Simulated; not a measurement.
# Ballistic channels of a two-layer Li(110) film: the Sharvin formula and the subbands of a quantum well

Even a perfect metal film has a resistance. Only a finite number of electron waves fit across its width, and each carries at most one conductance quantum. For thin conductors this sets a floor that no purification can lower. The usual estimate of the number, Sharvin's, treats the film as a slice of bulk metal, which is doubtful when the slice is two atoms thick. A free-standing lithium film is a model object rather than a practical wire, but its nearly free electrons make it a good place to compare the bulk formula with a count of the film's own subbands.

## Counting waves in a slice of bulk

We take free electrons at zero temperature and let every channel transmit perfectly. In a bulk conductor of cross-section $Wd$, the transverse wavevectors of electrons at the Fermi level fill a disc of area $\pi k_F^2$, and each channel occupies $4\pi^2/(Wd)$ of it. The number of channels per spin is therefore

$$M_S=\frac{Wd\,k_F^2}{4\pi},\qquad k_F^3=\frac{3\pi^2 n_s}{d},$$

where $n_s$ is the number of valence electrons per area of film.

## Counting subbands

In the film, motion along the normal is quantised. We replace the surface potential by hard walls a distance $d_w$ apart, so that $k_z=j\pi/d_w$ and subband $j$ has a circular Fermi contour of radius

$$k_j=\sqrt{k_F'^2-(j\pi/d_w)^2}.$$

Its transverse wavevectors run from $-k_j$ to $k_j$ in steps of $2\pi/W$, which gives $Wk_j/\pi$ channels per spin. The contour holds $k_j^2/2\pi$ electrons per area, both spins included. With $J$ filled subbands, neutrality fixes the film's Fermi wavevector:

$$k_F'^2=\frac{1}{J}\left[2\pi n_s+\left(\frac{\pi}{d_w}\right)^2\sum_{j=1}^{J}j^2\right],\qquad M=\frac{W}{\pi}\sum_{j=1}^{J}k_j .$$

The wall positions remain to be set. Electrons spill out beyond the edge of the positive charge, so the well must be wider than $d$. For a thick film, the sum over $j$ becomes an integral from zero less half the term at $j=0$, and the density is

$$n_s\simeq\frac{k_F^3d_w}{3\pi^2}-\frac{k_F^2}{4\pi}.$$

Setting this equal to the bulk value $k_F^3d/3\pi^2$ gives $d_w=d+3\pi/4k_F$, or $3\pi/8k_F$ beyond each edge. We use this thick-film rule for two layers as well, which is the boldest step of the model.

The same replacement in the channel count gives

$$M\simeq\frac{Wd_wk_F^2}{4\pi}-\frac{Wk_F}{2\pi}=M_S+\left(\frac{3}{16}-\frac{1}{2\pi}\right)Wk_F .$$

The last term is positive and does not depend on thickness. The ratio $M/M_S$ tends to one in thick films, but a constant surface excess remains. Each new subband enters with a square-root onset, so the count oscillates with thickness about this raised line.

## The two-layer film

| quantity | symbol | value | unit | origin |
| --- | --- | --- | --- | --- |
| valence electrons in the cell | $Z$ | 4 | – | from the group of the element |
| width of the cell across the current | $W$ | 3.51 | Å | from the cell |
| period along the current | $P$ | 4.964 | Å | from the cell |
| thickness, layers times the bulk layer spacing | $d$ | 4.964 | Å | from the cell |
| largest error estimate of the full conductance (mostly its k mesh) | $\delta_G$ | 7.0 | % | computed [1] |

[1] Computed: unnamed code, plane-wave DFT, PBE, PAW files; ballistic transport by layer matching (Landauer), zero bias.

Constants: $G_0$ = 7.7481×10⁻⁵ S.

Each lithium atom gives one valence electron. The number of valence electrons per area is

$$n_s=\frac{Z}{WP}=\frac{4}{3.510\times4.964}=0.2296\ \text{Å}^{-2},$$

and the bulk Fermi wavevector follows as

$$k_F=\left(\frac{3\pi^2\times0.2296}{4.964}\right)^{1/3}=\left(\frac{6.798}{4.964}\right)^{1/3}=1.111\ \text{Å}^{-1}.$$

The Sharvin count for one cell width is

$$M_S=\frac{3.510\times4.964\times1.111^2}{4\pi}=1.71 .$$

For the well we need its width and the quantum of $k_z$:

$$d_w=4.964+\frac{3\pi}{4\times1.111}=7.085\ \text{Å},\qquad \frac{\pi}{d_w}=\frac{\pi}{7.085}=0.4434\ \text{Å}^{-1}.$$

The number of filled subbands is the smallest $J$ for which $k_F'$ lies below $(J+1)\pi/d_w$. With $J=1$, $k_F'$ would be about 1.3 Å⁻¹, above the second level at about 0.9 Å⁻¹, so the second subband must fill. With $J=2$,

$$k_F'^2=\frac{1}{2}\left[2\pi\times0.2296+0.4434^2\times\frac{2\times3\times5}{6}\right]=1.213\ \text{Å}^{-2}.$$

Now $k_F'$ is about 1.1 Å⁻¹, below the third level at about 1.3 Å⁻¹, and the filling is consistent. The contour radii are then

subbands of the well (from k_j² = k_F′² − (jπ/d_w)²):

| j | k_j (1/Å) |
| --- | --- |
| 1 | 1.008 |
| 2 | 0.6531 |

They add up to $\sum k_j=1.661$ Å⁻¹, so that

$$M=\frac{3.510\times1.661}{\pi}=1.86 .$$

Divided by the cell width, this is 5.3 channels per nanometre and spin, against 4.9 from the Sharvin formula. Since $G_0=2e^2/h$ already includes both spins, the subband count gives a ballistic resistance times width of

$$RW=\frac{W}{G_0M}=\frac{3.510\times10^{-4}\ \mu\text{m}}{7.7481\times10^{-5}\ \text{S}\times1.86}=2.44\ \Omega\,\mu\text{m}.$$

The two counts differ by 0.15. The surface term accounts for most of this: its bracket is about 0.03 and $Wk_F$ is about 4, which makes roughly 0.1 channel. The rest comes from having only two discrete subbands.

## Against the full band structure

The reference is a density-functional calculation with the PBE functional. It counts the open channels of the film's computed bands, averaged over the transverse wavevector and the thermal window of 300 K.

| quantity | this estimate | held against | unit | estimate less reference |
| --- | --- | --- | --- | --- |
| channels per spin, subband count | 1.86 | 1.83 (a) | – | +0.030 (+1.6 %) |
| channels per spin, Sharvin count | 1.71 | 1.83 (a) | – | −0.12 (−6.6 %) |

(a) Full calculation, as in [1].

The error estimate of the full conductance is 7.0 %, mostly from its k mesh. Both differences are smaller than that, so the averaged count alone cannot decide between the two formulas. Nor should the 1.6 % of the subband count be read as the accuracy of the well model.

The bands give a sharper test, which does not use the average over the transverse wavevector. For motion straight along the film, two subbands cross the Fermi level, at wavevectors of roughly 1.0 and 0.6 Å⁻¹. If these are the radii of circular contours, the count they give lies very close to the reference and clearly above Sharvin's. Circles of these radii also hold very nearly all the valence electrons, as they should if the contours are close to circular. Sharvin's 1.71 is therefore most likely a real underestimate, in the direction that the surface term predicts.

## What the agreement says about lithium

Much of the answer is already held by the electron count. For two filled subbands the neutrality condition can be written

$$k_{1,2}^2=\pi n_s\pm\frac{3}{2}\left(\frac{\pi}{d_w}\right)^2 ,$$

so the well width only shifts electrons from one contour to the other. As the well widens, the outer contour loses radius and the inner one gains slightly more. Differentiating the sum of the radii shows that a well 10 % wider, which means moving each wall out by about a third of its setback, raises $M$ by only about 1 %. The bold use of the thick-film rule therefore does little harm here.

The sharing between subbands does matter. If all the electrons sat in one circular subband, its radius would be $\sqrt{2\pi n_s}$, about 1.2 Å⁻¹, and the film would carry only about 1.3 channels per cell width, far outside the error of the reference. The full calculation confirms the sharing: its two Fermi wavevectors along the film, roughly 1.0 and 0.6 Å⁻¹, lie close to the two radii of the well. Even two layers of lithium hold electrons in more than one state of motion across the film.

It does not show that lithium's electrons have the free mass. The lattice makes them noticeably heavier, but a mass common to all directions drops out of the count, which depends only on the size and shape of the Fermi contours. The model would fail where the lattice potential distorts these contours strongly or cuts them with gaps, as in metals with d bands at the Fermi level. In a real lithium film, roughness would be the more serious trouble: a step one atom high removes half the thickness, scatters electrons between the subbands and lowers the conductance below the ballistic value.

Cost of the run (SCF and transmission, PBE, Li, 4 atoms, k-mesh 1×12×9, cutoff 420 eV): 3.7 min of wall time on 4 threads of Intel Xeon Platinum 8488C (Sapphire Rapids), shared host.
